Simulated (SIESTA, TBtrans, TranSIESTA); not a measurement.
# 5 layers of BaO(001) between Ca(100) leads (relaxed at zero bias, lead layers held): electron transport, part 5 of 5

How does 5 layers of BaO(001) between Ca(100) leads (relaxed at zero bias, lead layers held) carry current as the voltage rises? The current runs along the third cell vector; the first and last atoms are layers of the leads.

SIESTA 5.4.2, TranSIESTA 5.4.2 and TBtrans 5.4.2; PBE, numerical atomic orbitals (DZP), PseudoDojo norm-conserving files converted to PSML; Green functions with half-infinite leads (the session's first sound run).

So far, transmission at the Fermi level: step 5 (T(E) at 0 V) 0.00153; step 7 (bias -0.3 V) 8.4e-4. Also open channels of the lead: step 5 1.33.

## (9) Transmission and current under bias, bias -0.6 V

This step: PBE, numerical atomic orbitals (DZP), PseudoDojo norm-conserving files converted to PSML; open system by non-equilibrium Green functions (TBtrans 5.4.2).

File TBT.fdf:

```
TS.Voltage -0.6 eV
%block TBT.k
  14 0 0 0.0
  0 14 0 0.0
  0 0 1 0.0
%endblock TBT.k
%block TBT.Contour.line
  from -1.02 eV to 1.02 eV
  delta 0.04 eV
  method mid-rule
%endblock TBT.Contour.line
TBT.T.Bulk true
TBT.DOS.Gf true
TBT.T.Eig 0
TBT.Elecs.Eta 0.0001 eV
%include DEV.fdf
```

The run is started by

```console
OMP_NUM_THREADS=1 mpirun -n 8 tbtrans TBT.fdf > main.tbt-0.6.out
```

The log of the run:

```text
[set-up: chosen lines alone; mixer, timer, moment and ruler lines and repeats of a warning are left out throughout]
                           *  WELCOME TO TBtrans  *
reinit: Reading from file TBT.fdf
reinit: System Label: DEV
tbt: Number of transport k-points = 100
tbt: Electronic temperature (reference)             =  300.0000 K
tbt: Voltage                                        =   -0.6000 Volts
tbt:           >> Electrodes <<
tbt: >> Left
tbt:   Chemical shift                               =   -0.300000 eV
[...]
tbt:   Chemical shift                               =    0.300000 eV
tbt:   Electronic temperature                       =  300.000000 K
tbt:   Electrode self-energy imaginary Eta          =  0.1000E-03 eV
ts:              >> TBtrans contour <<
 Left principal cell is perfect!
 Right principal cell is perfect!
Region (15): [A]-device
  [ 5 -- 19 ]
  [ 1 -- 4 ]
  [ 20 -- 23 ]
  [ 16 -- 19 ]
Region (3): [TRI] device region
tbt: [memory] sum of electrode and sparse: 2.257 MB
tbt: Estimated file size of DEV.TBT.nc: 4.482 MB
[...]
Currents (ensure entire Fermi function window):
Left -> Right, V [V] / I [A]: -.600000     V / -.167792E-07 A
Left -> Right, V [V] / P [W]: -.600000     V / -.616530E-08 W
```

It took 13 s on 8 MPI ranks of Arm Neoverse N1, shared host; peak memory 0.3 GiB.

One spin; bias -0.6 V. The transmission by energy, zero at the mean Fermi level:

```csv
energy (eV),transmission
-1.000,4.3e-4
-0.920,4.7e-4
-0.880,4.2e-4
-0.800,4.2e-4
-0.720,4.2e-4
-0.640,4.3e-4
-0.600,4.5e-4
-0.520,4.8e-4
-0.440,5.1e-4
-0.360,5.6e-4
-0.320,5.9e-4
-0.240,6.4e-4
-0.160,5.8e-4
-0.120,3.5e-4
-0.040,2.5e-4
0.000,0.00210
0.040,2.0e-4
0.120,1.2e-4
0.160,2.3e-4
0.240,0.00143
0.320,0.00280
0.360,0.00386
0.440,0.00548
0.520,0.00142
0.600,8.1e-4
0.640,4.3e-4
0.720,0.00103
0.800,0.0100
0.880,0.0270
0.920,0.0333
1.000,0.0425
```

The current is -33.6 nA for both spins, so I/V is 7.2e-4 G0. TBtrans prints one spin, half of that.

## (10) The open system under bias, bias -0.9 V

This step: PBE, numerical atomic orbitals (DZP), PseudoDojo norm-conserving files converted to PSML; open system by non-equilibrium Green functions (TranSIESTA 5.4.2).

The bias moves on to -0.9 V from the last converged density.

File DEV.fdf:

```
SystemLabel DEV
NumberOfAtoms 23
NumberOfSpecies 3
%block ChemicalSpeciesLabel
  1 20 Ca
  2 8 O
  3 56 Ba
%endblock ChemicalSpeciesLabel
LatticeConstant 1.0 Ang
%block LatticeVectors
  3.903229 0.000000 0.000000
  0.000000 3.903229 0.000000
  0.000000 0.000000 49.120000
%endblock LatticeVectors
AtomicCoordinatesFormat Ang
%block AtomicCoordinatesAndAtomicSpecies
  0.000000 0.000000 1.380000 1
  1.951615 1.951615 4.140000 1
  0.000000 0.000000 6.900000 1
  1.951615 1.951615 9.660000 1
  0.000000 0.000000 12.301279 1
  1.951615 1.951615 14.882870 1
  1.951615 1.951615 17.576883 2
  0.000000 0.000000 17.557744 3
  0.000000 0.000000 20.385061 2
  1.951615 1.951615 20.382814 3
  1.951615 1.951615 23.176978 2
  0.000001 0.000001 23.176800 3
  0.000001 0.000001 25.970241 2
  1.951615 1.951615 25.971847 3
  1.951617 1.951617 28.780698 2
  0.000001 0.000001 28.798561 3
  1.951615 1.951615 31.472328 1
  0.000000 0.000000 34.064188 1
  1.951615 1.951615 36.751453 1
  0.000000 0.000000 39.460000 1
  1.951615 1.951615 42.220000 1
  0.000000 0.000000 44.980000 1
  1.951615 1.951615 47.740000 1
%endblock AtomicCoordinatesAndAtomicSpecies
XC.Functional GGA
XC.Authors PBE
PAO.BasisSize DZP
PAO.EnergyShift 0.01 Ry
PAO.SplitNorm 0.15
Mesh.Cutoff 300 Ry
ElectronicTemperature 300 K
Spin non-polarized
MaxSCFIterations 120
SCF.MustConverge true
SCF.DM.Tolerance 0.002
SCF.H.Tolerance 0.03 eV
TS.SCF.DM.Tolerance 0.0001
TS.SCF.H.Tolerance 3.675e-04 Ry
SCF.Mixer.Method Pulay
SCF.Mixer.Weight 0.05
SCF.Mixer.History 4
WriteMullikenPop 1
%block kgrid.MonkhorstPack
  8 0 0 0.0
  0 8 0 0.0
  0 0 2 0.0
%endblock kgrid.MonkhorstPack
%block TS.Elecs
  Left
  Right
%endblock TS.Elecs
%block TS.Elec.Left
  HS ELEC.TSHS
  DM-init bulk
  chemical-potential Left
  semi-inf-direction -A3
  electrode-position 1
  bulk true
  Eta 0.0001 eV
  Out-of-core true
  tbt.Out-of-core false
%endblock TS.Elec.Left
%block TS.Elec.Right
  HS ELEC.TSHS
  DM-init bulk
  chemical-potential Right
  semi-inf-direction +A3
  electrode-position end -1
  bulk true
  Eta 0.0001 eV
  Out-of-core true
  tbt.Out-of-core false
%endblock TS.Elec.Right
%block TS.ChemPots
  Left
  Right
%endblock TS.ChemPots
%block TS.ChemPot.Left
  mu V/2
  contour.eq
    begin
      C-Left
      T-Left
    end
%endblock TS.ChemPot.Left
%block TS.Contour.C-Left
  part circle
  from -70.0 eV + V/2 to -10 kT + V/2
  points 40
  method g-legendre
%endblock TS.Contour.C-Left
%block TS.Contour.T-Left
  part tail
  from prev to inf
  points 10
  method g-fermi
%endblock TS.Contour.T-Left
%block TS.ChemPot.Right
  mu -V/2
  contour.eq
    begin
      C-Right
      T-Right
    end
%endblock TS.ChemPot.Right
%block TS.Contour.C-Right
  part circle
  from -70.0 eV - V/2 to -10 kT - V/2
  points 40
  method g-legendre
%endblock TS.Contour.C-Right
%block TS.Contour.T-Right
  part tail
  from prev to inf
  points 10
  method g-fermi
%endblock TS.Contour.T-Right
TS.Elecs.Neglect.Principal true
TS.Contours.Eq.Pole 2.5 eV
%block TS.Contours.nEq
  neq
%endblock TS.Contours.nEq
%block TS.Contour.nEq.neq
  part line
  from -|V|/2 - 5 kT to |V|/2 + 5 kT
  delta 0.02 eV
  method mid-rule
%endblock TS.Contour.nEq.neq
Diag.ParallelOverK true
SaveElectrostaticPotential true
DM.UseSaveDM true
SolutionMethod transiesta
TS.Voltage -0.9 eV
TS.SCF.dQ.Converge false
TS.Contours.nEq.Eta 0.005 eV
```

The run is started by

```console
OMP_NUM_THREADS=1 mpirun -n 8 siesta DEV.fdf > main.scf-0.9.out
```

The log of the run:

```text
[...]
initatomlists: Number of atoms, orbitals, and projectors:     23   227   389
siesta: k-grid: Number of k-points = 77
ts: Voltage                                         =   -0.9000 Volts
Attempting to read DM, EDM from TSDE file... Succeeded...
InitMesh: MESH = 48 x 48 x 512 = 1179648
[...]
iscf     Eharris(eV)        E_KS(eV)     FreeEng(eV)     dDmax    Ef(eV) dHmax(eV)
[...]
ts-scf:   29   -23291.454590   -23291.461666   -23291.461666  0.001120 -3.276905  0.006250
ts-q:   129.694    39.709     0.310    39.709     0.304  0.157E-01
[...]
ts-scf:   31   -23291.464307   -23291.463056   -23291.463056  0.000170 -3.276905  0.003309
ts-q:   129.694    39.709     0.310    39.709     0.304  0.159E-01
ts-scf:   32   -23291.460891   -23291.461973   -23291.461973  0.000036 -3.276905  0.003446
[...]
SCF Convergence by DM+H criterion
max |DM_out - DM_in|         :     0.0000361726
max |H_out - H_in|      (eV) :     0.0034455982
     Q(TS) - Q(dev)          :     0.0159062158
SCF cycle converged after 32 iterations
Total charge                  [Q]  :    210.01591
Excess charge                [dQ]  :  1.59062E-02
siesta:         Total =  -19745.827541
siesta:         Fermi =      -3.276905
Job completed
```

The job ended after 4.3 min (8 MPI ranks; peak memory 1.9 GiB).

Electrostatic, planar mean. Table of potential energy less that at 0 V, bias -0.9 V by z:

```csv
z (Å),"potential energy less that at 0 V, bias -0.9 V (eV)"
0,-0.450
1,-0.449
2,-0.448
3,-0.447
4,-0.446
5,-0.444
6,-0.442
7,-0.440
8,-0.438
9,-0.435
10,-0.430
11,-0.436
12,-0.451
13,-0.428
14,-0.422
15,-0.447
16,-0.421
17,-0.364
18,-0.318
19,-0.236
20,-0.157
21,-0.103
22,-0.0161
23,0.0487
24,0.0995
25,0.181
26,0.232
27,0.283
28,0.355
29,0.393
30,0.427
31,0.456
32,0.452
33,0.449
34,0.451
35,0.451
36,0.451
37,0.449
38,0.450
39,0.452
40,0.452
41,0.451
42,0.451
43,0.450
44,0.450
45,0.450
46,0.450
47,0.451
48,0.451
49,0.452
```

The open region is not held to a fixed charge; it ends 0.016 electron over neutrality, which is small. Between means over 1.5 Å inside either lead (below z = 14.9 and above 34.1 Å) the potential energy changes by 97.6 % of the bias.

## (11) The series together

Results by setting:

```csv
bias (V),excess charge of the open region (e)
-0.9,0.0159
-0.6,0.015
-0.3,0.015
```

The runs together. The potential energy less that at 0 V by z:

```csv
z (Å),-0.9 (eV),-0.6 (eV),-0.3 (eV)
0,-0.450,-0.300,-0.150
1,-0.449,-0.300,-0.150
2,-0.448,-0.300,-0.150
3,-0.447,-0.300,-0.151
4,-0.446,-0.300,-0.151
5,-0.444,-0.300,-0.151
6,-0.442,-0.300,-0.152
7,-0.440,-0.300,-0.152
8,-0.438,-0.300,-0.152
9,-0.435,-0.299,-0.152
10,-0.430,-0.292,-0.150
11,-0.436,-0.291,-0.147
12,-0.451,-0.291,-0.149
13,-0.428,-0.257,-0.146
14,-0.422,-0.259,-0.148
15,-0.447,-0.290,-0.153
16,-0.421,-0.261,-0.136
17,-0.364,-0.212,-0.111
18,-0.318,-0.172,-0.0921
19,-0.236,-0.107,-0.0615
20,-0.157,-0.0531,-0.0340
21,-0.103,-0.0190,-0.0162
22,-0.0161,0.0342,0.0117
23,0.0487,0.0735,0.0316
24,0.0995,0.103,0.0474
25,0.181,0.149,0.0721
26,0.232,0.177,0.0871
27,0.283,0.206,0.102
28,0.355,0.246,0.123
29,0.393,0.267,0.133
30,0.427,0.286,0.143
31,0.456,0.301,0.151
32,0.452,0.299,0.150
33,0.449,0.297,0.149
34,0.451,0.298,0.150
35,0.451,0.298,0.150
36,0.451,0.298,0.150
37,0.449,0.297,0.149
38,0.450,0.297,0.149
39,0.452,0.298,0.149
40,0.452,0.299,0.150
41,0.451,0.299,0.150
42,0.451,0.299,0.150
43,0.450,0.300,0.150
44,0.450,0.300,0.151
45,0.450,0.300,0.151
46,0.450,0.301,0.151
47,0.451,0.301,0.151
48,0.451,0.301,0.151
49,0.452,0.301,0.151
```

## (12) Transmission and current under bias, bias -0.9 V

This step: PBE, numerical atomic orbitals (DZP), PseudoDojo norm-conserving files converted to PSML; open system by non-equilibrium Green functions (TBtrans 5.4.2).

Edit TBT.fdf of step 9 so:

```diff
@@ -1,2 +1,2 @@
-TS.Voltage -0.6 eV
+TS.Voltage -0.9 eV
 %block TBT.k
```

The run is started by

```console
OMP_NUM_THREADS=1 mpirun -n 8 tbtrans TBT.fdf > main.tbt-0.9.out
```

The log of the run:

```text
[set-up: chosen lines alone; mixer, timer, moment and ruler lines and repeats of a warning are left out throughout]
                           *  WELCOME TO TBtrans  *
reinit: Reading from file TBT.fdf
reinit: System Label: DEV
tbt: Number of transport k-points = 100
tbt: Electronic temperature (reference)             =  300.0000 K
tbt: Voltage                                        =   -0.9000 Volts
tbt:           >> Electrodes <<
tbt: >> Left
tbt:   Chemical shift                               =   -0.450000 eV
[...]
tbt:   Chemical shift                               =    0.450000 eV
tbt:   Electronic temperature                       =  300.000000 K
tbt:   Electrode self-energy imaginary Eta          =  0.1000E-03 eV
ts:              >> TBtrans contour <<
 Left principal cell is perfect!
 Right principal cell is perfect!
Region (15): [A]-device
  [ 5 -- 19 ]
  [ 1 -- 4 ]
  [ 20 -- 23 ]
  [ 16 -- 19 ]
Region (3): [TRI] device region
tbt: [memory] sum of electrode and sparse: 2.257 MB
tbt: Estimated file size of DEV.TBT.nc: 4.482 MB
[...]
Currents (ensure entire Fermi function window):
Left -> Right, V [V] / I [A]: -.900000     V / -.642922E-07 A
Left -> Right, V [V] / P [W]: -.900000     V / -.442516E-07 W
```

Run time: 13 s. Hardware: 8 MPI ranks; peak memory 0.3 GiB.

One spin; bias -0.9 V. Table of transmission by energy, zero at the mean Fermi level:

energy (eV), transmission and a bar:
```
   -1.000     0.0004 
   -0.920     0.0004 
   -0.880     0.0004 
   -0.800     0.0004 
   -0.720     0.0004 
   -0.640     0.0005 
   -0.600     0.0005 
   -0.520     0.0005 
   -0.440     0.0005 
   -0.360     0.0006 #
   -0.320     0.0005 
   -0.240     0.0003 
   -0.160     0.0002 
   -0.120     0.0001 
   -0.040     0.0001 
    0.000     0.0003 
    0.040     0.0050 ######
    0.120     0.0011 #
    0.160     0.0016 ##
    0.240     0.0024 ###
    0.320     0.0039 ####
    0.360     0.0047 #####
    0.440     0.0075 ########
    0.520     0.0120 ##############
    0.560     0.0150 #################
    0.600     0.0132 ###############
    0.640     0.0054 ######
    0.720     0.0023 ##
    0.800     0.0008 #
    0.880     0.0009 #
    0.920     0.0026 ###
    1.000     0.0264 ##############################
```

The current is -0.129 μA for both spins, so I/V is 0.00184 G0. TBtrans prints one spin, half of that.

## (13) Comparing the runs

The runs compared:

```csv
bias (V),"current (A, both spins)"
-0.9,-1.29e-7
-0.6,-3.36e-8
-0.3,-1.64e-8
```

The runs together. Transmission against energy, zero at the mean Fermi level:

```csv
energy (eV),-0.9,-0.6,-0.3
-1.000,4.1e-4,4.3e-4,4.3e-4
-0.960,4.1e-4,4.2e-4,4.3e-4
-0.880,4.1e-4,4.2e-4,4.3e-4
-0.840,4.2e-4,4.2e-4,4.2e-4
-0.800,4.2e-4,4.2e-4,4.3e-4
-0.720,4.3e-4,4.2e-4,4.4e-4
-0.680,4.4e-4,4.3e-4,4.5e-4
-0.640,4.5e-4,4.3e-4,4.5e-4
-0.560,4.8e-4,4.6e-4,4.7e-4
-0.520,5.0e-4,4.8e-4,4.8e-4
-0.440,5.4e-4,5.1e-4,5.3e-4
-0.400,5.5e-4,5.3e-4,5.5e-4
-0.360,5.5e-4,5.6e-4,5.8e-4
-0.280,4.0e-4,6.2e-4,6.6e-4
-0.240,2.7e-4,6.4e-4,7.1e-4
-0.200,6.9e-4,6.6e-4,7.9e-4
-0.120,1.5e-4,3.5e-4,9.3e-4
-0.080,1.3e-4,2.5e-4,0.00101
-0.040,1.2e-4,2.5e-4,0.00108
0.000,3.1e-4,0.00210,8.4e-4
0.040,0.00498,2.0e-4,4.7e-4
0.080,7.1e-4,1.2e-4,3.7e-4
0.120,0.00106,1.2e-4,4.2e-4
0.200,0.00192,6.9e-4,1.9e-4
0.240,0.00244,0.00143,1.6e-4
0.280,0.00310,0.00203,7.4e-4
0.360,0.00474,0.00386,1.5e-4
0.400,0.00598,0.00511,2.5e-4
0.440,0.00752,0.00548,0.00213
0.520,0.0120,0.00142,1.4e-4
0.560,0.0150,0.00110,3.5e-4
0.640,0.00538,4.3e-4,0.00417
0.680,0.00222,0.00170,0.0102
0.720,0.00231,0.00103,0.0161
0.800,7.6e-4,0.0100,0.0297
0.840,8.6e-4,0.0197,0.0342
0.880,9.1e-4,0.0270,0.0395
0.960,0.0133,0.0387,0.0464
1.000,0.0264,0.0425,0.0483
```

## (14) The I-V curve

This step: PBE, numerical atomic orbitals (DZP), PseudoDojo norm-conserving files converted to PSML; open system by non-equilibrium Green functions (SIESTA post-processed).

The currents of all voltages are gathered, beside the estimate that a fixed zero-bias T(E) would give.

Table of current through one cell, both spins by bias:

```csv
bias (V),self-consistent (nA),from the zero-bias transmission (nA)
0.000,0,0
-0.300,-16.4,-34.2
-0.600,-33.6,-53.1
-0.900,-129,-65.2
```

## (15) Results

| Property | Result |
| --- | --- |
| conductance, first run | 0.00154 G₀ |
| largest force component left on a free atom in the relaxation shown, at its settings | 0.0440 eV/Å |
| current at -0.9 V, first run | -0.129 μA |

The junction conducts 0.00154 G0 at zero bias and carries -0.129 μA at -0.9 V. The junction passes 0.12 % of what the lead's channels allow, which is tunnelling. At -0.9 V the self-consistent current is 2.0 times what the zero-bias transmission gives. The slope is steepest between 0.6 and 0.9 V, 5.8 times the mean slope of the first step. At -0.9 V, 98 % of the bias drops between the leads' faces. The transverse mesh and the energy step were not refined, so the conductance is not shown to be converged. TranSIESTA warns that the electrodes have fewer than the 20 k-points along the current that it recommends. The barrier is strained to the lead's lattice, with one termination and registry; semilocal functionals give it too small a gap. Of the session's 19 records, 8 are not shown: repeated electrode runs and relaxations, cycles of the same form as earlier ones, some side tests of settings, or summaries that rest on unsound runs.

[Logs are printed without paths, hosts, clocks, repeated set-up lines and the standing remarks that a program may print on its own settings, such as how far it seeks lower states.]

[Hosts, paths, dates, database ids (printed as entryN), source tags and the programs' standing remarks are cut or masked in the printed files.]

[The hand estimate by Mott's formula is printed only where it lies within 25 % of the full integral.]
